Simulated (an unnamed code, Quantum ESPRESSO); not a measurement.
## Mode couplings of LuAs (Fm-3m) in a second program

Wanted: phonons, linewidths and couplings of LuAs (Fm-3m) from a second program.

Program: the unnamed code and Quantum ESPRESSO 7.5. Level of theory: DFT PBEsol, scalar-relativistic, plane waves, PAW, in the first sound run; inputs show where later runs differ. Results are calculated unless marked as measured.

## (1) Set-up

Symmetry: Fm-3m, No. 225, cubic system. The conventional cell has a = 5.676 Å, b = 5.676 Å, c = 5.676 Å, α = 90.00°, β = 90.00°, γ = 90.00°. Nearest to Lu lie 6 As at 2.84 Å. As has 6 Lu at 2.84 Å nearest. Farther neighbours are not listed.

## (2) Relaxation

The structure is brought to rest under this functional.

input.yaml

```yaml
crystal:
  lattice:
    - [0.0, 2.838190747, 2.838190747]
    - [2.838190747, 0.0, 2.838190747]
    - [2.838190747, 2.838190747, 0.0]
  atoms:
    - { symbol: Lu, position: [0.5, 0.5, 0.5] }
    - { symbol: As, position: [0.0, 0.0, 0.0] }
kpoints:
  mp_grid: { grid: [10, 10, 10] }
hamiltonian:
  xc: pbesol
scf:
  occupations: { method: gaussian, width: 0.1 }
output:
  forces: true
  stress: true
  eigenvalues: true
relax:
  adjacent_minimum: "off"
  f_tol: 0.005
  max_steps: 80
  cell: { stress_tol: 0.05 }
```

Launch:

```bash
$ dft run input.yaml --threads 4 --pin off --max-ram 8192MiB --backend cpu --events-out ev --progress --plain --runs-dir out
```

Numbers of over 12 decimals in the logs are rounded to 6 here.

Output:

```text
[the first part of the log is left out]
  E_xc         = -297.405636
  E_vxc        = -339.730697  (∫ρ·V_xc dr)
  E_paw        = -9048.154338  (= ΣΔE_a)
  E_vpaw       = 580.818388  (= ΣTr[D̂ρ^β])
  E_aug_tail   = 0.000039  (compensation charges beyond the density's cutoff)
  E_ewald      = -6050.892770
  E_core_change = 2.158596  (= ΣΔE_core)
  E_smearing   = -0.002463  (= −TS)
  E_closure    = -0.000000  (closes the sum)
  Σ components = -19427.442471   (vs F -19427.442471, Δ=0.00e0)
--- Forces (eV/Å), atoms counted from 1 ---
  atom   1  Lu     0.00000000    -0.00000000     0.00000000
  atom   2  As    -0.00000000     0.00000000    -0.00000000
  max |Σ_I F_I| component: 3.24e-28 eV/Å
--- Stress (GPa, compression-positive) ---
       -0.009342      -0.000000      -0.000000
       -0.000000      -0.009342      -0.000000
       -0.000000      -0.000000      -0.009342
  P = ⅓ Tr σ = -0.0093 GPa (-0.093 kbar)
--- Band table (eV; the first three rows and the last of 47) ---
  k-point 0: bands = ["-41.9693", "-20.6619", "-20.6619", "-20.6439", "-20.6439", "-20.6439", "-12.6290", "-12.6290", "-12.6290", "2.1774", "9.1767", "9.1767", "9.1767", "9.2203", "9.2709", "9.2709", "9.2709", "14.6446", "14.6446", "14.6446", "15.4058", "15.4058", "15.4058", "16.3730"]
  k-point 1: bands = ["-41.9689", "-20.6621", "-20.6621", "-20.6438", "-20.6437", "-20.6437", "-12.6449", "-12.6297", "-12.6297", "2.3105", "9.1716", "9.1823", "9.1823", "9.2224", "9.2673", "9.2673", "9.2711", "13.4453", "13.9578", "13.9578", "15.6665", "15.6665", "15.7753", "17.1665"]
  k-point 2: bands = ["-41.9678", "-20.6627", "-20.6627", "-20.6438", "-20.6435", "-20.6435", "-12.6861", "-12.6318", "-12.6318", "2.6868", "9.1564", "9.1985", "9.1985", "9.2281", "9.2583", "9.2583", "9.2715", "11.8196", "13.0530", "13.0530", "15.9726", "16.1630", "16.1630", "18.6414"]
  k-point 46: bands = ["-41.9635", "-20.6628", "-20.6610", "-20.6436", "-20.6427", "-20.6416", "-12.7358", "-12.7110", "-12.6831", "3.8309", "9.1953", "9.2185", "9.2329", "9.2478", "9.2494", "9.2571", "9.2677", "10.8871", "11.3040", "11.3552", "16.1914", "17.3809", "17.7797", "19.1654"]
--- Relaxed structure (4 steps of the walk, 3 accepted, 1 SCFs on fresh bases) ---
  F+E_penalty+E_count = -19427.44247144 eV   max|allowed force component| = 1.743e-28 eV/Å   (the final SCF, on the basis selected at the relaxed cell)
  cell:  # Å, volume = 44.1301 Å³
    - [0, 2.804799, 2.804799]
    - [2.804799, 0, 2.804799]
    - [2.804799, 2.804799, 0]
  atoms:
    - { symbol: Lu, position: [0.500000, 0.500000, 0.500000] }
    - { symbol: As, position: [0, 0, 0] }
```

Wall time 11 s (4 threads of Arm Neoverse N1, shared host); peak memory 0.4 GiB; 37 s of CPU time.

Step by step:

| step | energy less that of the first step (eV) | largest force component (eV/Å) | pressure (GPa) | volume (Å³) |
| --- | --- | --- | --- | --- |
| 1 | 0.0000 | 0.0000 | -2.82 | 45.73 |
| 2 | 0.0034 | 0.0000 | 3.64 | 42.42 |
| 3 | -0.0148 | 0.0000 | -0.18 | 44.22 |
| 4 | -0.0149 | 0.0000 | 0.00 | 44.13 |
| 5 | -0.0145 | 0.0000 | -0.01 | 44.13 |

The log counts 1 steps on a newly chosen plane-wave basis, not all of them marked here; energy and pressure can jump at such steps. Relaxation step 2 was tried and not accepted.

| conventional cell, symmetrised | before | after | change |
| --- | --- | --- | --- |
| a (Å) | 5.676 | 5.610 | -1.2 % |
| b (Å) | 5.676 | 5.610 | -1.2 % |
| c (Å) | 5.676 | 5.610 | -1.2 % |
| volume (Å³/atom) | 22.86 | 22.07 | -3.5 % |

The relaxed structure:

```xyz
2
Lattice="0.0000 2.8048 2.8048 2.8048 0.0000 2.8048 2.8048 2.8048 0.0000" Properties=species:S:1:pos:R:3 pbc="T T T"
Lu    2.8048    2.8048    2.8048
As    0.0000    0.0000    0.0000
```

This step gave:

| Property | Result |
| --- | --- |
| pressure | -0.009342 GPa |
| volume per atom | 22.07 Å³ |
| metallic on mesh | yes |
| gap on the k-mesh | 0 eV |

The largest force is now zero by symmetry and the largest stress component 0.0093 GPa, small enough for phonons.

## (3) Matrix elements on the k mesh: PseudoDojo files, cutoff 1360.57 eV, Fermi–Dirac smearing of 0.1 eV

The exported deformation potentials allow the same Gaussian double-delta sums that other programs print.

This step: DFT PBEsol, scalar-relativistic, plane waves, PseudoDojo norm-conserving pseudopotentials (unnamed code).

input.yaml

```yaml
crystal:
  lattice:
    - [0.0, 2.8047991491, 2.8047991491]
    - [2.8047991491, 0.0, 2.8047991491]
    - [2.8047991491, 2.8047991491, 0.0]
  atoms:
    - { symbol: Lu, position: [0.5, 0.5, 0.5] }
    - { symbol: As, position: [0.0, 0.0, 0.0] }
kpoints:
  mp_grid: { grid: [8, 8, 8] }
hamiltonian:
  xc: pbesol
  pseudopotentials: { kind: nc, accuracy: standard }
scf:
  occupations: { method: fermi_dirac, width: 0.1 }
  n_extra_bands: 14
output:
  eigenvalues: true
basis:
  ecutwfc: 1360.569
phonons:
  method: dfpt
  qmesh: [2, 2, 2]
  temperatures: { t_max: 1000, t_step: 50 }
  qpath:
    path:
      - [[0.0, 0.0, 0.0], [0.5, 0.0, 0.5], [0.625, 0.25, 0.625]]
      - [[0.375, 0.375, 0.75], [0.0, 0.0, 0.0], [0.5, 0.5, 0.5], [0.5, 0.25, 0.75], [0.5, 0.0, 0.5]]
    npoints: 10
  electron_phonon_deformation_potentials: { window_half_width: 2.5 }
```

Output:

```text
Warning: basis.ecutwfc = 1360.569 eV is below the records' recommended 1360.569312 eV, and the density's cutoff is lower with it unless basis.ecutrho_ratio is high enough to keep the records' density cutoff: compare with a run at a higher cutoff
[...]
Crystal: 2 atoms, lattice volume = 44.130 Å³
Basis set: ecut = 1360.569 eV, 5029 PW (Γ), exchange–correlation on 96×96×96 points (8 copies of the dense FFT grid, shifted against one another)
Bands: 34, of which v1, the nominal top of the filled ones, is band 20 counted from 1 (19 counted from 0)
Symmetry: 48 space group operations
k-points: 29 of 512
[...]
SCF iter   1: F=—  HF=-9592.939446 eV  |F-HF|=—  |Δ(HF+E_count)|=         —  Δρ=7.30e-2  dr2=2.40e0  ethr=3.10e-3  ⟨swp⟩=5.3  Hψ=4155  notcnv=0  defer=89
[...]
SCF iter  10: F=-9592.013611 eV  HF=-9592.013611 eV  |F-HF|=3.64e-12  |Δ(HF+E_count)|=  2.00e-11  Δρ=1.15e-7  dr2=2.94e-12  ethr=1.00e-12  ⟨swp⟩=13.5  Hψ=6626  notcnv=0
SCF 1 converged in 10 iterations: F = -9592.013611 eV  dr2 = 2.94e-12
[...]
iter 1 solved again at ethr=4.01e-8 eV; its pass at ethr=3.10e-3 eV (dr2=1.60e-5 eV) is discarded
SCF iter   1: F=—  HF=-9592.013833 eV  |F-HF|=—  |Δ(HF+E_count)|=         —  Δρ=1.05e-6  dr2=6.10e-11  ethr=4.01e-8  ⟨swp⟩=4.9  Hψ=7739  notcnv=0
eigensolver tolerance schedule: the retry pair's looser diagonalisation over-reported the residual by 263000.08 of it (diagonalisation noise at an unbounded share of the residual, at the tolerance the schedule requests for it); recorded, not acted on — ethr = c·dr2/N_el stays at c = 1.0e-1
[...]
SCF iter   2: F=—  HF=-9592.013611 eV  |F-HF|=—  |Δ(HF+E_count)|=   2.22e-4  Δρ=7.33e-7  dr2=5.33e-11  ethr=1.00e-12  ⟨swp⟩=4.0  Hψ=2545  notcnv=0
[...]
SCF iter   4: F=-9592.013611 eV  HF=-9592.013611 eV  |F-HF|=0.00e0  |Δ(HF+E_count)|=  5.46e-12  Δρ=2.40e-7  dr2=3.83e-12  ethr=1.00e-12  ⟨swp⟩=4.7  Hψ=2932  notcnv=0
SCF 2 converged in 4 iterations: F = -9592.013611 eV  dr2 = 3.83e-12
phonons: the bands overlap, so this run is a metal and interpolates without the dipole-dipole term. If the crystal is really an insulator or semiconductor, its LO-TO splitting is missing
NSCF: frozen V_eff on 29 k-points
[...]
DFPT response loops at q = (0, 0, 0) (fractional): preconditioner auto → Kerker (q_TF=auto, 2.684 Å⁻¹) (partly filled bands, converged f_vac=0.000); β = 1.00, the filter's whole step (`scf.mixing.beta` (0.50) is not read by the response loops under this deck's `scf.mixing.preconditioner`; to damp them name `kerker` or `kerker_dos`, under which they read `scf.mixing.beta`, and type it under 1.00, their step now; both keys bind the ground state too); Anderson in place of MSR1; while a model of the screening serves, it and β = 1 on shorter waves in the place of filter and β
[...]
SCF converged after 10 iterations
Free energy (F): -9592.013611 eV
[...]
Internal energy: -9592.005202 eV  (E = F + TS)
E sigma→0 (E₀):  -9592.009407 eV
Entropy (-TS):   -0.008408 eV (-4.204 meV/atom)
Fermi energy:    14.666251 eV
[...]
--- Band table (eV; the first three rows and the last of 29) ---
  k-point 0: bands = [... 16 lower, 10.1361, 15.4181, 15.4181, 15.4181, 16.1740, 16.1740, 16.1740, 17.1407, ... 10 higher]
  k-point 1: bands = [... 16 lower, 10.1364, 13.8087, 14.4938, 14.4938, 16.5359, 16.5359, 16.5980, 18.2744, ... 10 higher]
  k-point 2: bands = [... 16 lower, 10.1370, 11.8385, 13.4414, 13.4414, 16.8782, 17.2722, 17.2722, 20.2080, ... 10 higher]
  k-point 28: bands = [... 16 lower, 10.1483, 11.8566, 11.8566, 11.9355, 17.7838, 17.7838, 18.1575, 19.9269, ... 10 higher]
--- Phonons (Γ-DFPT): 2 representative perturbations + reference (Σ response iterations 11) ---
  ASR residual: 4.332e-4 → 0.000e0 eV/Å²; symmetrization residual: 8.047e-11 eV/Å²
  ASR residual per site (eV/Å²): 4.33e-4 3.31e-5
  Γ frequencies (cm⁻¹): 0.00 0.00 0.00 176.74 176.74 176.74
--- Phonons (arbitrary-q DFPT): 3 irreducible q on the 2×2×2 mesh ---
  q = [0.0000, 0.0000, 0.0000] (star 1, of the zone-centre solve; hermiticity 2.66e-11, symmetrization 3.52e-14): -0.00 0.00 0.00 176.74 176.74 176.74
  q = [0.0000, 0.0000, -0.5000] (star 4, 2 solved perturbations in 150 linear systems a pass and spin channel, the states on 65 of 512 k-point pairs; hermiticity 2.65e-13, symmetrization 2.17e-12): 96.92 96.92 148.85 168.97 168.97 199.69
[...]
sum rule: each row above includes the acoustic sum rule's correction from the zone centre's row sums; it moved no ω² by more than (0.82 cm⁻¹)²
  mesh force constants: q→R imaginary residual 3.50e-17; ASR residual 4.332e-4 → 0.000e0 eV/Å²; symmetrization residual 9.770e-15 eV/Å²
  interpolated dispersion: 62 rows × 6 modes
  density of states and harmonic sums: on the 20×20×20 q-mesh, interpolated from the force constants of a 2×2×2 supercell (no non-analytic term)
  largest difference from the sums on the solved wave vectors: F 7.86e-2 eV, S 1.11e-4 and C_V 3.23e-5 eV/K
  zero-point energy: 0.050898 eV/cell   skipped modes (ω ≤ 0): 3   left out of the sums: 6.25e-5 of the cell's modes: C_V's classical limit lies that fraction below 3 k_B per atom; for a crystal, a wire or a layer, F and S can be off by more, and a phonons.interpolated_qmesh denser along its periods is the remedy for the sampling
Electron–phonon deformation potentials of 3 wavevectors written to <dir>
```

Elapsed: 3 min, on 4 threads; peak memory 3.4 GiB; 11 min of CPU time.

Reading the cycles: dr2 is the Hartree energy of the density residual (eV), the measure of convergence; HF is the Harris–Foulkes estimate of the energy, which meets the free energy F at convergence.

This step gave:

* zero point energy: 0.05090 eV/cell
* share of imaginary modes in the plain interpolation between solved wavevectors: 0
* highest frequency, solved or plainly interpolated: 199.7 cm⁻¹
* Debye temperature (second moment): 269 K

Allen's double-delta sum on the run's k mesh, delta = exp(-(x/sigma)^2)/(sigma sqrt(pi)); at the zone centre the sum is no linewidth. Double-delta sums:

| q1 | q2 | q3 | star | mode | omega (meV) | lambda_q, sigma 0.05 eV | lambda_q, sigma 0.1 eV | lambda_q, sigma 0.2 eV | lambda_q, sigma 0.3 eV | lambda_q, sigma 0.4 eV | half width at sigma 0.2 (meV) | <D²> at sigma 0.2 ((eV/Å)²) | nesting at sigma 0.2 (1/eV²) |
| --- | --- | --- | --- | --- | --- | --- | --- | --- | --- | --- | --- | --- | --- |
| 0 | 0 | 0 | 1 | 1 | -2.57e-7 | - | - | - | - | - | 3.31e-8 | 1.35e-6 | 0.465 |
| 0 | 0 | 0 | 1 | 2 | 2.17e-7 | - | - | - | - | - | 3.31e-8 | 1.35e-6 | 0.465 |
| 0 | 0 | 0 | 1 | 3 | 2.65e-7 | - | - | - | - | - | 3.31e-8 | 1.35e-6 | 0.465 |
| 0 | 0 | 0 | 1 | 4 | 21.91 | 2.61e-21 | 1.03e-17 | 4.07e-5 | 0.006739 | 0.03767 | 7.52e-6 | 3.08e-4 | 0.465 |
| 0 | 0 | 0 | 1 | 5 | 21.91 | 2.61e-21 | 1.03e-17 | 4.07e-5 | 0.006739 | 0.03767 | 7.52e-6 | 3.08e-4 | 0.465 |
| 0 | 0 | 0 | 1 | 6 | 21.91 | 2.61e-21 | 1.03e-17 | 4.07e-5 | 0.006739 | 0.03767 | 7.52e-6 | 3.08e-4 | 0.465 |
| 0 | 0 | -0.5 | 4 | 1 | 12.02 | 0 | 6.34e-124 | 1.88e-34 | 8.87e-17 | 2.86e-10 | 1.04e-35 | 1.99e-22 | 1.77e-33 |
| 0 | 0 | -0.5 | 4 | 2 | 12.02 | 0 | 6.34e-124 | 1.88e-34 | 8.87e-17 | 2.86e-10 | 1.04e-35 | 1.99e-22 | 1.77e-33 |
| 0 | 0 | -0.5 | 4 | 3 | 18.46 | 0 | 3.23e-123 | 2.13e-33 | 8.17e-16 | 1.92e-9 | 2.79e-34 | 5.31e-21 | 1.77e-33 |
| 0 | 0 | -0.5 | 4 | 4 | 20.95 | 0 | 2.55e-123 | 3.38e-34 | 1.50e-16 | 5.77e-10 | 5.71e-35 | 1.09e-21 | 1.77e-33 |
| 0 | 0 | -0.5 | 4 | 5 | 20.95 | 0 | 2.55e-123 | 3.38e-34 | 1.50e-16 | 5.77e-10 | 5.71e-35 | 1.09e-21 | 1.77e-33 |
| 0 | 0 | -0.5 | 4 | 6 | 24.76 | 0 | 1.65e-123 | 1.08e-33 | 3.89e-16 | 8.25e-10 | 2.56e-34 | 4.87e-21 | 1.77e-33 |
| 0 | -0.5 | -0.5 | 3 | 1 | 9.028 | 6.60e-22 | 5.79e-7 | 0.004893 | 0.01575 | 0.0203 | 1.53e-4 | 0.1402 | 0.02084 |
| 0 | -0.5 | -0.5 | 3 | 2 | 9.028 | 6.60e-22 | 5.79e-7 | 0.004893 | 0.01575 | 0.0203 | 1.53e-4 | 0.1402 | 0.02084 |
| 0 | -0.5 | -0.5 | 3 | 3 | 10.95 | 1.04e-27 | 1.72e-7 | 0.01136 | 0.03045 | 0.03412 | 5.24e-4 | 0.4787 | 0.02084 |
| 0 | -0.5 | -0.5 | 3 | 4 | 21.91 | 1.91e-20 | 1.51e-5 | 0.07117 | 0.2268 | 0.2693 | 0.01315 | 12.01 | 0.02084 |
| 0 | -0.5 | -0.5 | 3 | 5 | 21.91 | 1.91e-20 | 1.51e-5 | 0.07117 | 0.2268 | 0.2693 | 0.01315 | 12.01 | 0.02084 |
| 0 | -0.5 | -0.5 | 3 | 6 | 24.5 | 1.40e-27 | 1.55e-7 | 0.007362 | 0.02146 | 0.02466 | 0.001701 | 1.553 | 0.02084 |

Mean over the q mesh without its centre; few wavevectors enter, so none of the widths can be taken as converged. The coupling constant λ, lambda by Gaussian width:

| Gaussian width (eV) | coupling constant λ, lambda |
| --- | --- |
| 0.050 | 0 |
| 0.100 | 1.4e-5 |
| 0.200 | 0.0732 |
| 0.300 | 0.230 |
| 0.400 | 0.273 |

Among the solved wavevectors the lowest mode, translations apart, is 72.8 cm⁻¹, so these are real on this k mesh.

[end of part 1 of 3]

[Logs are printed without paths, hosts, clocks, repeated set-up lines and the standing remarks that a program may print on its own settings, such as how far it seeks lower states.]

[Hosts, paths, dates, database ids (printed as entryN), source tags and the programs' standing remarks are cut or masked in the printed files.]
